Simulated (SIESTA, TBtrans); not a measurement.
## Transport through 5 atomic layers of GaAs(001), As-terminated, between Fe(100) leads (relaxed at zero bias, lead layers held)

A study of how the conductance of 5 atomic layers of GaAs(001), As-terminated, between Fe(100) leads (relaxed at zero bias, lead layers held) changes with the level of theory. The current runs along the third cell vector; the first and last atoms are layers of the leads.

Program: SIESTA 5.4.2 and TBtrans 5.4.2. Level of theory: PBE, numerical atomic orbitals (DZP), PseudoDojo norm-conserving files converted to PSML; other levels are named step by step, in the first sound run; inputs show where later runs differ. Results are calculated unless marked as measured.

## (1) Starting point

The cell holds 39 atoms: 34 Fe, 3 As and 2 Ga. Cell: a = 4.002 Å, b = 4.002 Å, c = 31.760 Å, α = 90.0°, β = 90.0°, γ = 90.0°. Regions: left electrode layer, 12 atoms (12 Fe); scattering region, 15 atoms (10 Fe, 3 As and 2 Ga); right electrode layer, 12 atoms (12 Fe). The structure's axis is c.

## (2) Relaxing the channel

The cell was put together by a script, and a conductance hangs on how the channel binds, so the channel relaxes first, in a cell of fixed length. The input lists the atoms that are held; the electrode layers are among them, since they must match the electrode run.

RELAX.fdf

```
SystemLabel RELAX
NumberOfAtoms 39
NumberOfSpecies 3
%block ChemicalSpeciesLabel
  1 26 Fe
  2 33 As
  3 31 Ga
%endblock ChemicalSpeciesLabel
LatticeConstant 1.0 Ang
%block LatticeVectors
  4.002224 0.000000 0.000000
  0.000000 4.002224 0.000000
  0.000000 0.000000 31.759556
%endblock LatticeVectors
AtomicCoordinatesFormat Ang
%block AtomicCoordinatesAndAtomicSpecies
  0.000000 0.000000 0.707500 1
  2.001112 2.001112 0.707500 1
  2.001112 0.000000 2.122500 1
  0.000000 2.001112 2.122500 1
  0.000000 0.000000 3.537500 1
  2.001112 2.001112 3.537500 1
  2.001112 0.000000 4.952500 1
  0.000000 2.001112 4.952500 1
  0.000000 0.000000 6.367500 1
  2.001112 2.001112 6.367500 1
  2.001112 0.000000 7.782500 1
  0.000000 2.001112 7.782500 1
  0.000000 0.000000 9.197500 1
  2.001112 2.001112 9.197500 1
  2.001112 0.000000 10.612500 1
  0.000000 2.001112 10.612500 1
  0.000000 0.000000 12.256778 2
  2.001112 0.000000 13.714528 3
  2.001112 2.001112 15.172278 2
  0.000000 2.001112 16.630028 3
  0.000000 0.000000 18.087778 2
  2.001112 0.000000 19.732056 1
  0.000000 2.001112 19.732056 1
  0.000000 0.000000 21.147056 1
  2.001112 2.001112 21.147056 1
  2.001112 0.000000 22.562056 1
  0.000000 2.001112 22.562056 1
  0.000000 0.000000 23.977056 1
  2.001112 2.001112 23.977056 1
  2.001112 0.000000 25.392056 1
  0.000000 2.001112 25.392056 1
  0.000000 0.000000 26.807056 1
  2.001112 2.001112 26.807056 1
  2.001112 0.000000 28.222056 1
  0.000000 2.001112 28.222056 1
  0.000000 0.000000 29.637056 1
  2.001112 2.001112 29.637056 1
  2.001112 0.000000 31.052056 1
  0.000000 2.001112 31.052056 1
%endblock AtomicCoordinatesAndAtomicSpecies
%block DM.InitSpin
  1 2.50
  2 2.50
  3 2.50
  4 2.50
  5 2.50
  6 2.50
  7 2.50
  8 2.50
  9 2.50
  10 2.50
  11 2.50
  12 2.50
  13 2.50
  14 2.50
  15 2.50
  16 2.50
  22 2.50
  23 2.50
  24 2.50
  25 2.50
  26 2.50
  27 2.50
  28 2.50
  29 2.50
  30 2.50
  31 2.50
  32 2.50
  33 2.50
  34 2.50
  35 2.50
  36 2.50
  37 2.50
  38 2.50
  39 2.50
%endblock DM.InitSpin
XC.Functional GGA
XC.Authors PBE
PAO.BasisSize DZP
PAO.EnergyShift 0.01 Ry
PAO.SplitNorm 0.15
Mesh.Cutoff 200 Ry
ElectronicTemperature 1200 K
Spin polarized
MaxSCFIterations 100
SCF.MustConverge false
SCF.DM.Tolerance 0.001
SCF.H.Tolerance 0.01 eV
SCF.Mixer.Method Pulay
SCF.Mixer.Weight 0.1
SCF.Mixer.History 8
WriteMullikenPop 1
%block kgrid.MonkhorstPack
  3 0 0 0.0
  0 3 0 0.0
  0 0 1 0.0
%endblock kgrid.MonkhorstPack
MD.TypeOfRun Broyden
MD.Steps 14
MD.MaxForceTol 0.1 eV/Ang
MD.MaxDispl 0.15 Ang
Geometry.Must.Converge false
WriteForces true
WriteMDXmol true
%block Geometry.Constraints
  atom [1 -- 12]
  atom [28 -- 39]
%endblock Geometry.Constraints
```

On the command line:

```
$ OMP_NUM_THREADS=1 mpirun -n 4 siesta RELAX.fdf > relax.out
```

Log:

```text
[set-up: chosen lines alone; mixer, timer, moment and ruler lines and repeats of a warning are left out throughout]
                           *  WELCOME TO SIESTA  *
reinit: Reading from file RELAX.fdf
reinit: System Label: RELAX
Semicore shell(s) with  8 electrons included in the valence for Fe
Semicore shell(s) with 10 electrons included in the valence for As
Semicore shell(s) with 10 electrons included in the valence for Ga
%block PAO.Basis                 # Define Basis set
# WARNING: This information might be incomplete!
Fe                    5                    # Species label, number of l-shells
 n=3   0   1                         # n, l, Nzeta
   2.379
   1.000
 n=4   0   2                         # n, l, Nzeta
   6.575      4.796
   1.000      1.000
 n=3   1   1                         # n, l, Nzeta
   2.635
   1.000
 n=4   1   1                         # n, l, Nzeta
   6.575
   1.000
 n=3   2   2                         # n, l, Nzeta
   4.098      2.575
   1.000      1.000
As                    4                    # Species label, number of l-shells
 n=4   0   2                         # n, l, Nzeta
   4.878      3.442
   1.000      1.000
 n=4   1   2                         # n, l, Nzeta
   6.330      4.543
   1.000      1.000
 n=3   2   1                         # n, l, Nzeta
   2.547
   1.000
 n=4   2   1                         # n, l, Nzeta
   6.330
   1.000
Ga                    4                    # Species label, number of l-shells
 n=4   0   2                         # n, l, Nzeta
   5.761      4.135
   1.000      1.000
 n=4   1   2                         # n, l, Nzeta
   7.969      5.866
   1.000      1.000
 n=3   2   1                         # n, l, Nzeta
   3.094
   1.000
 n=4   2   1                         # n, l, Nzeta
   7.969
   1.000
%endblock PAO.Basis
siesta: System type = bulk
initatomlists: Number of atoms, orbitals, and projectors:     39   736   702
redata: Spin configuration                          = collinear
redata: Mesh Cutoff                                 =   200.0000 Ry
redata: Max. number of SCF Iter                     =      100
Total number of electrons:   615.000000
siesta: k-grid: Number of k-points = 5
  [ 1 -- 12 ]
  [ 28 -- 39 ]
                        Begin Broyden opt. move =      0
Attempting to read DM from file... Failed...
InitMesh: MESH = 36 x 36 x 288 = 373248
InitMesh: Mesh cutoff (required, used) =   200.000   223.617 Ry
[...]
iscf     Eharris(eV)        E_KS(eV)     FreeEng(eV)     dDmax    Ef(eV) dHmax(eV)
   scf:    1  -128238.531417  -128613.439173  -128614.707233  0.468910 -2.210521 23.295190
   scf:    2  -126673.123333  -128035.872043  -128037.038401  0.283518 -3.267077159.286771
   scf:    3  -124728.371254  -127818.013047  -127819.393249  0.456042 -3.084941202.033759
   scf:    4  -128579.330735  -128571.607471  -128572.798226  0.139766 -3.173689 48.512249
   scf:    5  -128648.193446  -128701.318643  -128702.510373  0.255248 -3.313203 20.692124
   scf:    6  -128243.730323  -128559.741457  -128560.887953  0.146335 -3.487175 86.112907
   scf:    7  -128661.061026  -128699.138145  -128700.241373  0.191124 -3.822914 31.111890
   scf:    8  -128746.232626  -128737.509755  -128738.693864  0.090802 -4.314797 11.329622
   scf:    9  -128733.699936  -128738.346211  -128739.545675  0.052611 -4.339404 11.091320
   scf:   10  -128734.756297  -128740.059678  -128741.287481  0.070459 -4.304867  5.754215
   scf:   11  -128737.190939  -128740.513434  -128741.710214  0.052436 -4.327380  5.739613
   scf:   12  -128741.785070  -128741.271840  -128742.472674  0.007421 -4.343695  3.324038
[... 135 or more further cycles, with the geometry moves between them ...]
   scf:   19  -128742.230767  -128742.230772  -128743.356266  0.000107 -4.333094  0.039475
   scf:   20  -128742.230777  -128742.230784  -128743.356279  0.000107 -4.333197  0.027127
   scf:   21  -128742.230792  -128742.230790  -128743.356292  0.000133 -4.333139  0.027154
   scf:   22  -128742.230731  -128742.230772  -128743.356319  0.000186 -4.333064  0.015475
   scf:   23  -128742.230852  -128742.230819  -128743.356386  0.000541 -4.332845  0.014057
   scf:   24  -128742.230808  -128742.230815  -128743.356400  0.000172 -4.332776  0.013360
   scf:   25  -128742.230822  -128742.230821  -128743.356406  0.000106 -4.332753  0.017353
   scf:   26  -128742.230810  -128742.230816  -128743.356426  0.000243 -4.332660  0.013284
   scf:   27  -128742.230847  -128742.230833  -128743.356434  0.000143 -4.332635  0.016486
   scf:   28  -128742.230797  -128742.230818  -128743.356430  0.000072 -4.332626  0.011960
   scf:   29  -128742.230860  -128742.230841  -128743.356447  0.000227 -4.332574  0.012363
   scf:   30  -128742.230838  -128742.230839  -128743.356462  0.000277 -4.332483  0.008750
SCF Convergence by DM+H criterion
max |DM_out - DM_in|         :     0.0002769714
max |H_out - H_in|      (eV) :     0.0087495010
SCF cycle converged after 30 iterations
[...]
siesta: E_KS(eV) =          -128742.2308
[...]
Max    0.072355    constrained
[...]
[... cut ...]
[...]
outcoor: Relaxed atomic coordinates (Ang):
[...]
siesta: Final energy (eV):
siesta:  Band Struct. =  -21467.909716
siesta:       Kinetic =   62977.977904
siesta:       Hartree =  125356.924099
siesta:         Edftu =       0.000000
siesta:       Eso     =       0.000000
siesta:    Ext. field =       0.000000
siesta:         Exch. =  -18490.885160
siesta:         Corr. =   -1051.396052
siesta:     Bulk bias =       0.000000
siesta:   Exch.-corr. =  -19542.281211
siesta:  Ion-electron = -316585.618911
siesta:       Ion-ion =   19050.767281
siesta:       Ekinion =       0.000000
siesta: D3 dispersion =       0.000000
siesta:         Total = -128742.230839
siesta:         Fermi =      -4.332483
[...]
WARNING: BASIS_ENTHALPY and BASIS_HARRIS_ENTHALPY files are deprecated. They will be removed in future releases.
[...]
Job completed
Job completed
```

Wall time 31 min (4 MPI ranks of Arm Neoverse V2, shared host); peak memory 1.2 GiB.

Relaxation path:

```
step  energy less that of the first step (eV)
   1                                   0.0000
   2                                  -0.0831
   3                                  -0.2306
   4                                  -0.2380
   5                                  -0.2709
   6                                  -0.2673
   7                                  -0.2651
   8                                  -0.2914
   9                                  -0.2950
```

The atoms that moved most (Å):

| atom | dx | dy | dz | length |
| --- | --- | --- | --- | --- |
| As21 | 0.000 | 0.000 | 0.210 | 0.210 |
| As17 | 0.000 | 0.000 | -0.208 | 0.208 |
| Fe23 | 0.000 | 0.000 | 0.035 | 0.035 |
| Fe15 | 0.000 | 0.000 | -0.035 | 0.035 |
| Fe16 | 0.000 | 0.000 | 0.022 | 0.022 |
| Fe24 | 0.000 | 0.000 | 0.017 | 0.017 |
| Fe22 | 0.000 | 0.000 | -0.015 | 0.015 |
| Fe13 | 0.000 | 0.000 | -0.013 | 0.013 |

Final coordinates:

```cif
data_structure
_symmetry_space_group_name_H-M 'P 1'
_symmetry_Int_Tables_number 1
_cell_length_a 4.0022
_cell_length_b 4.0022
_cell_length_c 31.7596
_cell_angle_alpha 90.000
_cell_angle_beta 90.000
_cell_angle_gamma 90.000
_cell_volume 508.72
loop_
_atom_site_label
_atom_site_type_symbol
_atom_site_fract_x
_atom_site_fract_y
_atom_site_fract_z
_atom_site_occupancy
Fe1 Fe 0.00000 0.00000 0.02228 1
Fe2 Fe 0.50000 0.50000 0.02228 1
Fe3 Fe 0.50000 0.00000 0.06683 1
Fe4 Fe 0.00000 0.50000 0.06683 1
Fe5 Fe 0.00000 0.00000 0.11138 1
Fe6 Fe 0.50000 0.50000 0.11138 1
Fe7 Fe 0.50000 0.00000 0.15594 1
Fe8 Fe 0.00000 0.50000 0.15594 1
Fe9 Fe 0.00000 0.00000 0.20049 1
Fe10 Fe 0.50000 0.50000 0.20049 1
Fe11 Fe 0.50000 0.00000 0.24504 1
Fe12 Fe 0.00000 0.50000 0.24504 1
Fe13 Fe 0.00000 0.00000 0.28917 1
Fe14 Fe 0.50000 0.50000 0.28929 1
Fe15 Fe 0.50000 0.00000 0.33306 1
Fe16 Fe 0.00000 0.50000 0.33483 1
As17 As 0.00000 0.00000 0.37937 1
Ga18 Ga 0.50000 0.00000 0.43171 1
As19 As 0.50000 0.50000 0.47776 1
Ga20 Ga 0.00000 0.50000 0.52379 1
As21 As 0.00000 0.00000 0.57615 1
Fe22 Fe 0.50000 0.00000 0.62083 1
Fe23 Fe 0.00000 0.50000 0.62241 1
Fe24 Fe 0.00000 0.00000 0.66638 1
Fe25 Fe 0.50000 0.50000 0.66621 1
Fe26 Fe 0.50000 0.00000 0.71066 1
Fe27 Fe 0.00000 0.50000 0.71079 1
Fe28 Fe 0.00000 0.00000 0.75496 1
Fe29 Fe 0.50000 0.50000 0.75496 1
Fe30 Fe 0.50000 0.00000 0.79951 1
Fe31 Fe 0.00000 0.50000 0.79951 1
Fe32 Fe 0.00000 0.00000 0.84406 1
Fe33 Fe 0.50000 0.50000 0.84406 1
Fe34 Fe 0.50000 0.00000 0.88862 1
Fe35 Fe 0.00000 0.50000 0.88862 1
Fe36 Fe 0.00000 0.00000 0.93317 1
Fe37 Fe 0.50000 0.50000 0.93317 1
Fe38 Fe 0.50000 0.00000 0.97772 1
Fe39 Fe 0.00000 0.50000 0.97772 1
```

This step gave:

| Quantity | Value |
| --- | --- |
| free energy | -128743.3565 eV |
| Fermi energy | -4.332 eV |
| orbitals | 736 |
| largest force component on a free atom | 0.07236 eV/Å |
| geometry steps | 10 |

Mulliken moment by element, in μB:

```csv
element,atoms,mean,spread (r.m.s.),least,largest
Fe,34,2.27,0.10,2.21,2.52
As,3,-0.06,0.05,-0.10,0.02
Ga,2,-0.02,0.00,-0.02,-0.02
```

The atoms farthest from the mean of their element:

```
atom        x, y, z (Å)  Mulliken moment (μB)
Fe16  0.00, 2.00, 10.63                  2.52
Fe22  2.00, 0.00, 19.72                  2.51
Fe23  0.00, 2.00, 19.77                  2.51
Fe15  2.00, 0.00, 10.58                  2.51
Fe25  2.00, 2.00, 21.16                  2.37
Fe14   2.00, 2.00, 9.19                  2.36
As19  2.00, 2.00, 15.17                  0.02
Fe29  2.00, 2.00, 23.98                  2.21
```

The path lists 9 of the run's 10 geometries; the energy of the last one is missing from the table. From the first geometry to the last the energy changes by -0.292 eV.

(Continued in part 2 of 4.)

[Logs are printed without paths, hosts, clocks, repeated set-up lines and the standing remarks that a program may print on its own settings, such as how far it seeks lower states.]

[Hosts, paths, dates, database ids (printed as entryN), source tags and the programs' standing remarks are cut or masked in the printed files.]

[The hand estimate by Mott's formula is printed only where it lies within 25 % of the full integral.]
